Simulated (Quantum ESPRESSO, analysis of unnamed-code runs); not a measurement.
Entries from a set of simulations; values are calculated unless marked as measured.

Vibrations at Be_B in BN (F-43m) from displaced atoms (Quantum ESPRESSO). The cell holds 32 atoms: 15 B, 1 Be and 16 N. Its edges and angles: a = 6.278 Å, b = 6.278 Å, c = 6.278 Å, α = 109.5°, β = 109.5°, γ = 109.5°. It derives from BN. Nearest the centre at fractional (0.250, 0.250, 0.500): Be6 at 0.01 Å, N23 at 1.65 Å, N22 at 1.66 Å, N17 at 1.66 Å, N26 at 1.67 Å, B3 at 2.56 Å, B2 at 2.56 Å, B13 at 2.56 Å. The cell carries charge −1. The calculation used Quantum ESPRESSO plane-wave DFT, PBE, GBRV 1.5 PBE potentials; relaxation of all atoms of a defect supercell at fixed charge in a uniform background (and 2 further levels or steps) in Quantum ESPRESSO 7.5 and analysis of the unnamed code runs 0.2.0, with cutoff 612.256 eV, 73 bands, valence Be: 4.0, B: 3.0, N: 5.0 e, potential kinds Be: us, B: us, N: us in one of its runs. The atoms displaced is 5, the highest modes are 957 (3 modes), 897 (3 modes), 868 (2 modes), 860 cm⁻¹ and the highest mode lies on are Be6, share 0.57. It took 31 runs, 2.2 min in all on 4 MPI ranks of Arm Neoverse V1, shared host (the runs of this entry). The highest mode lies at 957 cm⁻¹, with a share of 0.57 on Be6. In the relaxed cell the nearest neighbours of Be6 are N22 at 1.66 Å, N17 at 1.66 Å and N26 at 1.66 Å. The cell carries charge −1 in a uniform background. Limits: harmonic modes at zero temperature, one cell at the zone centre, and PBE's own bond lengths, which move frequencies by a few per cent; hydrogen in a bridge or a short hydrogen bond is strongly anharmonic, and modes on the outer displaced atoms depend on the cut.

[Hosts, paths, dates, database ids (printed as entryN), source tags and the programs' standing remarks are cut or masked in the printed files.]
